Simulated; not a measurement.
# Zn in place of Mg at several sites of MgF2(100) slab (72 atoms), part 2 of 3

Aim: make Zn in place of Mg at several sites of MgF2(100) slab (72 atoms), relax each, and compare their energies.

Kohn-Sham DFT, LDA, PAW (set soft_2), plane waves.

The cell: 24 Mg and 48 F. The Brillouin zone is sampled at Γ only, in a cell whose shortest periodic width is 9 Å. 24 of the 72 atoms are held fixed where they were built.

So far. Step 2 (Single point at the start): The r.m.s. force at the start is 0.97 eV/Å. Step 3 (Relaxation): The relaxation converged after 4 steps, 4.54 eV below its start, with a largest force component of 0.044 eV/Å on the free atoms.

## Step 5: Zn on a site of Mg, site Mg20

The site has 5 bonded neighbours (F5) at 1.95 Å on average, by cutoffs that count no bonds between two metal atoms or like ions. The change is made in the relaxed cell and the free atoms are relaxed again, with spin allowed.

input.yaml

```yaml
crystal:
  lattice:
    - [9.156, 0.0, 0.0]
    - [0.0, 9.242, 0.0]
    - [0.0, 0.0, 18.75217]
  atoms:
    [... atom lines 1 to 16 left out ...]
    - { symbol: F, position: [0.51207, 0.10226, 0.3618] }
    - { symbol: F, position: [0.50496, 0.40845, 0.27652] }
    - { symbol: Mg, position: [0.33522, 0.49679, 0.55771] }
    - { symbol: Zn, position: [0.50259, 0.24169, 0.67806], spin: 0.6 }
    - { symbol: F, position: [0.33619, 0.35767, 0.63466], spin: 0.6 }
    - { symbol: F, position: [0.336, 0.1764, 0.72799], spin: 0.6 }
    - { symbol: F, position: [0.50178, 0.1038, 0.60131], spin: 0.6 }
    [... atom lines 24 to 72 left out ...]
magnetization:
  spin_polarized: true
kpoints:
  mp_grid: { grid: [1, 1, 1] }
hamiltonian:
  xc: lda
scf:
  occupations: { method: fermi_dirac, width: 0.025 }
  lower_state_search: "off"
output:
  forces: true
  eigenvalues: true
relax:
  f_tol: 0.05
  max_steps: 90
  constraints:
    - { sites: [0, 2, 4, 5, 12, 14, 16, 17, 24, 26, 28, 29, 36, 38, 40, 41, 48, 50, 52, 53, 60, 62, 64, 65], fix: xyz }
```

Launch:

```console
dft run input.yaml --threads 4 --pin off --max-ram 8192MiB --backend cpu --events-out ev --progress --plain --runs-dir out
```

Numbers of over 12 decimals in the logs are rounded to 6 here.

Log:

```text
[...]
Crystal: 72 atoms, lattice volume = 1586.804 Å³
Basis set: ecut = 420 eV, 31075 PW (Γ)
Bands: 363, of which v1, the nominal top of the filled ones, is band 289 counted from 1 (288 counted from 0)
Symmetry: 1 space group operations
[...]
k-points: 1
[...]
Starting moments: Σ|m| = 3.6 μB on 6 of 72 sites
[...]
SCF iter   1: F=—  HF=-85224.013289 eV  |F-HF|=—  |Δ(HF+E_count)|=         —  Δρ=4.56e-2 (↑3.89e-2 ↓4.56e-2)  dr2=9.67e1  dr2_m=2.70e0  M=0.000 μB ∫|m|=0.450 μB  β_m=0.30  ethr=3.10e-3  ⟨swp⟩=7.0  Hψ=3027  notcnv=0  defer=48
[...]
spin=Collinear: Resta preconditioning applied to the charge; magnetization (m = ρ↑ − ρ↓) channel mixes plain (no charge-response kernel on spin).
SCF iter   2: F=—  HF=-85197.361182 eV  |F-HF|=—  |Δ(HF+E_count)|=    2.67e1  Δρ=1.91e-2 (↑1.60e-2 ↓1.91e-2)  dr2=1.66e1  dr2_m=1.39e0  M=0.000 μB ∫|m|=0.367 μB  β_m=0.30  ethr=3.10e-3  ⟨swp⟩=3.0  Hψ=1242  notcnv=0  defer=138
SCF iter   3: F=—  HF=-85192.798700 eV  |F-HF|=—  |Δ(HF+E_count)|=    4.56e0  Δρ=1.22e-2 (↑1.22e-2 ↓1.15e-2)  dr2=2.94e0  dr2_m=7.29e-1  M=0.000 μB ∫|m|=0.300 μB  β_m=0.30  ethr=2.88e-3  ⟨swp⟩=2.0  Hψ=1055  notcnv=0  defer=138
[...]
SCF iter   7: F=—  HF=-85192.106774 eV  |F-HF|=—  |Δ(HF+E_count)|=   1.39e-2  Δρ=2.04e-3 (↑2.04e-3 ↓2.01e-3)  dr2=1.56e-4  dr2_m=5.95e-2  M=0.000 μB ∫|m|=0.101 μB  β_m=0.30  ethr=5.41e-7  ⟨swp⟩=2.5  Hψ=1202  notcnv=0  defer=140
[...]
spin-set hold released at iteration 7 (site moments contracting): the magnetisation degrees of freedom join the quasi-Newton model from the next iteration; the mixer history was flushed
SCF iter   8: F=—  HF=-85192.113445 eV  |F-HF|=—  |Δ(HF+E_count)|=   6.67e-3  Δρ=1.49e-3 (↑1.49e-3 ↓1.49e-3)  dr2=4.99e-5  dr2_m=3.23e-2  M=0.000 μB ∫|m|=0.078 μB  β_m=0.65  ethr=2.69e-8  ⟨swp⟩=3.0  Hψ=1422  notcnv=0  defer=140
SCF iter   9: F=—  HF=-85192.121482 eV  |F-HF|=—  |Δ(HF+E_count)|=   8.04e-3  Δρ=1.06e-4 (↑1.06e-4 ↓7.37e-5)  dr2=1.08e-4  dr2_m=7.59e-5  M=0.000 μB ∫|m|=0.007 μB  β_m=0.68  ethr=8.63e-9  ⟨swp⟩=22.5  Hψ=4588  notcnv=0
[...]
SCF iter  11: F=-85192.121494 eV  HF=-85192.121494 eV  |F-HF|=2.09e-7  |Δ(HF+E_count)|=   7.42e-6  Δρ=1.59e-5 (↑1.43e-5 ↓1.59e-5)  dr2=1.19e-6  dr2_m=2.87e-6  M=0.000 μB ∫|m|=0.001 μB  β_m=0.79  ethr=8.50e-9  ⟨swp⟩=3.5  Hψ=2384  notcnv=0
SCF iter  12: F=-85192.121493 eV  HF=-85192.121496 eV  |F-HF|=2.89e-6  |Δ(HF+E_count)|=   2.15e-6  Δρ=9.38e-6 (↑8.67e-6 ↓9.38e-6)  dr2=2.33e-6  dr2_m=2.32e-7  M=0.000 μB ∫|m|=0.000 μB  ethr=2.05e-10  ⟨swp⟩=2.0  Hψ=2137  notcnv=0
WARN: the starting moments were not kept: the SCF closed with an absolute magnetisation of 3.8e-4 μB, where they sum to 3.6 μB in size (6 sites). That is at most 0.1 of that sum. Measured as dr2_m measures the in/out step, that magnetisation stands 2.7e-8 eV from none, [...]
SCF 1 converged in 12 iterations: F = -85192.121493 eV  dr2 = 2.33e-6
[...]
relax step   1: F+E_penalty+E_count = -85192.12149311 eV  Δ(F+E_penalty+E_count) = +0.000e0 eV  max|allowed force component| = 4.392e-1 eV/Å  Δτ_max = 0.0000 Å  (12 SCF iters, dr2 threshold 6.25e-5 eV, accepted)
[...]
relax step   2: F+E_penalty+E_count = -85192.13965397 eV  Δ(F+E_penalty+E_count) = -1.816e-2 eV  max|allowed force component| = 2.734e-1 eV/Å  Δτ_max = 0.0179 Å  (5 SCF iters, dr2 threshold 1.21e-5 eV, accepted)
[...]
relax step   3: F+E_penalty+E_count = -85192.15200446 eV  Δ(F+E_penalty+E_count) = -1.235e-2 eV  max|allowed force component| = 9.174e-2 eV/Å  Δτ_max = 0.0275 Å  (6 SCF iters, dr2 threshold 4.67e-6 eV, accepted)
[...]
relax step   4: F+E_penalty+E_count = -85192.15350214 eV  Δ(F+E_penalty+E_count) = -1.498e-3 eV  max|allowed force component| = 4.710e-2 eV/Å  Δτ_max = 0.0100 Å  (7 SCF iters, accepted)
SCF converged after 7 iterations
Magnetization: 0.0000 μB (289.0000 up, 289.0000 down)
Absolute magnetization: 0.0000 μB (∫|ρ↑−ρ↓|, with the PAW one-centre terms)
[...]
Per-site moments (μB) at R_I (Å): [(-2.9170346598270883e-10, 0.777530), (-9.322333856634105e-11, 0.806711), (9.553443484948112e-10, 0.807901), (1.1956599781550283e-9, 0.806964), (2.056953130335216e-9, 0.760237), [...]
Free energy (F): -85192.153502 eV
[...]
Internal energy: -85192.153502 eV  (E = F + TS)
E sigma→0 (E₀):  -85192.153502 eV
Fermi energy:    0.025307 eV
[...]
Σ components = -85192.153502   (vs F -85192.153502, Δ=0.00e0)
--- Forces (eV/Å), atoms counted from 1 ---
  atom   1  Mg    -1.69433746    -1.19395303    -0.19351519
  atom   2  Mg     0.00176648     0.00042528    -0.00096347
  atom   3  F     -0.13087358     0.05864692     0.29533971
  atom   4  F     -0.00104307     0.00030834     0.00302500
[...]
atom  72  F     -0.00085041     0.00091575     0.00199283
  max |Σ_I F_I| component: 6.93e-3 eV/Å
--- Band table (eV) ---
[...]
--- Relaxed structure (4 steps of the walk, 4 accepted, 0 SCFs on fresh bases) ---
  F+E_penalty+E_count = -85192.15350214 eV   max|allowed force component| = 4.710e-2 eV/Å
  atoms:
    - { symbol: Mg, position: [0.00838, 0.49837, 0.312210] }
    - { symbol: Mg, position: [0.166451, 0.248626, 0.435171] }
    - { symbol: F, position: [0.00612, 0.348440, 0.386590] }
    - { symbol: F, position: [0.00295671, 0.155449, 0.484463] }
[...]
- { symbol: F, position: [0.835260, 0.898662, 0.512772] }
```

It took 2.3 min on 4 threads of Arm Neoverse V1, shared host; peak memory 2.9 GiB.

The program notes that starting moments were not kept.

The relaxation converged after 4 steps, 0.0320 eV below its start, with a largest force component of 0.047 eV/Å on the free atoms.

The surroundings of the Zn atom, after relaxation, nearest first, numbered as they follow in the input and with coordinates relative to it.

```
atom      x      y      z  distance (Å)  bonds     Fx     Fy  Fz (eV/Å)
Zn20   0.00   0.00   0.00          0.00      5   0.00  -0.05       0.03
 F34   1.54  -0.58   0.93          1.89      2  -0.02   0.01      -0.01
 F22  -1.55  -0.59   0.93          1.90      2   0.02   0.01      -0.02
 F23  -0.01  -1.28  -1.50          1.97      3   0.00   0.02       0.02
 F21  -1.55   1.09  -0.85          2.08      3  -0.01  -0.01       0.01
 F33   1.55   1.09  -0.86          2.08      3   0.02  -0.01       0.00
 Mg8  -3.06   0.02  -0.05          3.06      5   0.00   0.02      -0.03
Mg32   3.06   0.02  -0.04          3.06      5  -0.01   0.02      -0.03
 F24   0.00   1.47  -3.19          3.51      3   0.00   0.00       0.01
Mg67   1.53  -2.20  -2.34          3.56      6  -0.01   0.00       0.00
```

The column of bonds counts only the pairs F-Mg within 2.58 Å, F-Zn within 2.38 Å; other neighbours, such as metal atoms beside each other in a compound, aren't counted, and periodic images can show an atom twice.

Atoms held fixed keep their forces.

The largest move is 0.05 Å, by Zn20.

## Step 6: Zn on a site of Mg, site Mg50

The site has 6 bonded neighbours (F6) at 1.98 Å on average. 

input.yaml, the sections that differ from step 5:

```yaml
crystal:
  lattice:
    - [9.156, 0.0, 0.0]
    - [0.0, 9.242, 0.0]
    - [0.0, 0.0, 18.75217]
  atoms:
    [... atom lines 1 to 46 left out ...]
    - { symbol: F, position: [0.16949, 0.59973, 0.60296] }
    - { symbol: F, position: [0.16854, 0.9005, 0.5121] }
    - { symbol: Mg, position: [0.33249, 0.00737, 0.31896] }
    - { symbol: Zn, position: [0.50383, 0.74729, 0.43938], spin: 0.6 }
    - { symbol: F, position: [0.33852, 0.84131, 0.39746], spin: 0.6 }
    - { symbol: F, position: [0.33651, 0.64417, 0.4841], spin: 0.6 }
    - { symbol: F, position: [0.5015, 0.58798, 0.36119], spin: 0.6 }
    [... atom lines 54 to 72 left out ...]
# magnetization, kpoints, hamiltonian, scf, output, relax: as in step 5
```

Log:

```text
[...]
Crystal: 72 atoms, lattice volume = 1586.804 Å³
Basis set: ecut = 420 eV, 31075 PW (Γ)
Bands: 364, of which v1, the nominal top of the filled ones, is band 289 counted from 1 (288 counted from 0)
Symmetry: 1 space group operations
[...]
k-points: 1
[...]
Starting moments: Σ|m| = 4.2 μB on 7 of 72 sites
[...]
SCF iter   1: F=—  HF=-85223.940375 eV  |F-HF|=—  |Δ(HF+E_count)|=         —  Δρ=4.64e-2 (↑3.88e-2 ↓4.64e-2)  dr2=9.73e1  dr2_m=3.11e0  M=0.000 μB ∫|m|=0.538 μB  β_m=0.30  ethr=3.10e-3  ⟨swp⟩=7.0  Hψ=3036  notcnv=0  defer=47
[...]
SCF iter   3: F=—  HF=-85192.573870 eV  |F-HF|=—  |Δ(HF+E_count)|=    4.59e0  Δρ=1.25e-2 (↑1.25e-2 ↓1.20e-2)  dr2=2.98e0  dr2_m=8.50e-1  M=0.000 μB ∫|m|=0.384 μB  β_m=0.30  ethr=2.91e-3  ⟨swp⟩=2.0  Hψ=1065  notcnv=0  defer=142
[...]
SCF iter   7: F=—  HF=-85191.908490 eV  |F-HF|=—  |Δ(HF+E_count)|=   1.61e-2  Δρ=2.19e-3 (↑2.19e-3 ↓2.18e-3)  dr2=1.26e-4  dr2_m=6.94e-2  M=0.000 μB ∫|m|=0.117 μB  β_m=0.30  ethr=5.52e-7  ⟨swp⟩=2.5  Hψ=1173  notcnv=0  defer=142
[...]
SCF iter   9: F=—  HF=-85191.925845 eV  |F-HF|=—  |Δ(HF+E_count)|=   9.44e-3  Δρ=8.16e-5 (↑8.16e-5 ↓7.36e-5)  dr2=1.89e-5  dr2_m=7.89e-5  M=0.000 μB ∫|m|=0.008 μB  β_m=0.82  ethr=9.70e-9  ⟨swp⟩=20.5  Hψ=4773  notcnv=0
[...]
SCF iter  11: F=-85191.925882 eV  HF=-85191.925893 eV  |F-HF|=1.02e-5  |Δ(HF+E_count)|=   3.35e-6  Δρ=2.06e-5 (↑2.06e-5 ↓1.82e-5)  dr2=1.14e-5  dr2_m=7.27e-7  M=0.000 μB ∫|m|=0.001 μB  β_m=0.69  ethr=3.27e-9  ⟨swp⟩=3.5  Hψ=2555  notcnv=0
SCF iter  12: F=-85191.925888 eV  HF=-85191.925890 eV  |F-HF|=1.74e-6  |Δ(HF+E_count)|=   2.49e-6  Δρ=8.70e-6 (↑8.70e-6 ↓7.42e-6)  dr2=1.94e-6  dr2_m=1.32e-7  M=0.000 μB ∫|m|=0.000 μB  ethr=1.97e-9  ⟨swp⟩=3.0  Hψ=1798  notcnv=0
[...]
SCF 1 converged in 12 iterations: F = -85191.925888 eV  dr2 = 1.94e-6
[...]
relax step   1: F+E_penalty+E_count = -85191.92588837 eV  Δ(F+E_penalty+E_count) = +0.000e0 eV  max|allowed force component| = 3.456e-1 eV/Å  Δτ_max = 0.0000 Å  (12 SCF iters, dr2 threshold 6.25e-5 eV, accepted)
[...]
relax step   2: F+E_penalty+E_count = -85191.94498095 eV  Δ(F+E_penalty+E_count) = -1.909e-2 eV  max|allowed force component| = 2.164e-1 eV/Å  Δτ_max = 0.0197 Å  (5 SCF iters, dr2 threshold 7.46e-6 eV, accepted)
[...]
relax step   3: F+E_penalty+E_count = -85191.95468950 eV  Δ(F+E_penalty+E_count) = -9.709e-3 eV  max|allowed force component| = 3.929e-2 eV/Å  Δτ_max = 0.0275 Å  (6 SCF iters, dr2 threshold 2.93e-6 eV, accepted)
[...]
relax step   4: F+E_penalty+E_count = -85191.95468954 eV  Δ(F+E_penalty+E_count) = -4.187e-8 eV  max|allowed force component| = 3.917e-2 eV/Å  Δτ_max = 0.0000 Å  (3 SCF iters, accepted)
SCF converged after 3 iterations
Magnetization: 0.0000 μB (289.0000 up, 289.0000 down)
Absolute magnetization: 0.0000 μB (∫|ρ↑−ρ↓|, with the PAW one-centre terms)
[...]
Per-site moments (μB) at R_I (Å): [(1.3037038508934886e-9, 0.777530), (3.22175679138708e-9, 0.807216), (1.1739964941566138e-8, 0.808307), (-2.2824475973620432e-8, 0.807385), (-1.0355334103774168e-8, 0.760237), [...]
Free energy (F): -85191.954690 eV
[...]
Internal energy: -85191.954690 eV  (E = F + TS)
E sigma→0 (E₀):  -85191.954690 eV
Fermi energy:    0.007794 eV
[...]
Σ components = -85191.954690   (vs F -85191.954690, Δ=0.00e0)
--- Forces (eV/Å), atoms counted from 1 ---
  atom   1  Mg    -1.69480131    -1.19232998    -0.19358808
  atom   2  Mg     0.00206291     0.00472577     0.00570992
  atom   3  F     -0.13211099     0.05183852     0.31341767
  atom   4  F     -0.00244110    -0.00176922    -0.00199087
[...]
atom  72  F      0.00061175     0.00315321     0.00131159
  max |Σ_I F_I| component: 8.36e-3 eV/Å
--- Band table (eV) ---
[...]
--- Relaxed structure (4 steps of the walk, 4 accepted, 0 SCFs on fresh bases) ---
  F+E_penalty+E_count = -85191.95468954 eV   max|allowed force component| = 3.917e-2 eV/Å
  atoms:
    - { symbol: Mg, position: [0.00838, 0.49837, 0.312210] }
    - { symbol: Mg, position: [0.166429, 0.248563, 0.435270] }
    - { symbol: F, position: [0.00612, 0.348440, 0.386590] }
    - { symbol: F, position: [0.00295697, 0.154982, 0.484397] }
[...]
- { symbol: F, position: [0.834680, 0.898856, 0.513037] }
```

Wall time 2 min (4 threads); peak memory 2.9 GiB.

The relaxation converged after 4 steps, 0.0288 eV below its start, with a largest force component of 0.039 eV/Å on the free atoms.

The surroundings of the Zn atom, after relaxation, nearest first, numbered as they follow in the input and with coordinates relative to it.

```
atom      x      y      z  distance (Å)  bonds     Fx     Fy  Fz (eV/Å)
Zn50   0.00   0.00   0.00          0.00      6   0.01  -0.01      -0.01
 F51  -1.52   0.88  -0.82          1.94      3  -0.30   0.72      -0.81
 F64   1.53  -0.95   0.79          1.97      3   0.02   0.01      -0.01
 F60  -0.01   1.43   1.37          1.98      3   0.00   0.01       0.00
 F52  -1.57  -0.96   0.83          2.02      3  -0.04   0.02      -0.01
 F63   1.52   1.04  -0.86          2.03      3   0.04  -0.29      -0.20
 F53  -0.03  -1.46  -1.50          2.09      3  -1.81   2.33       1.62
Mg62   3.03   0.02  -0.04          3.03      6  -0.01   0.00       0.00
Mg38  -3.09   0.02   0.00          3.09      6   0.01  -0.01       0.02
 F59  -0.02  -1.35   3.03          3.32      3   0.00   0.00      -0.01
```

The column of bonds counts only the pairs F-Mg within 2.58 Å, F-Zn within 2.38 Å; other neighbours, such as metal atoms beside each other in a compound, aren't counted, and periodic images can show an atom twice.

Atoms held fixed keep their forces.

The largest move is 0.05 Å, by F52.

(Continued in part 3 of 3.)

[Logs are printed without paths, hosts, clocks, repeated set-up lines and the standing remarks that a program may print on its own settings, such as how far it seeks lower states.]

[Hosts, paths, dates, database ids (printed as entryN), source tags and the programs' standing remarks are cut or masked in the printed files.]
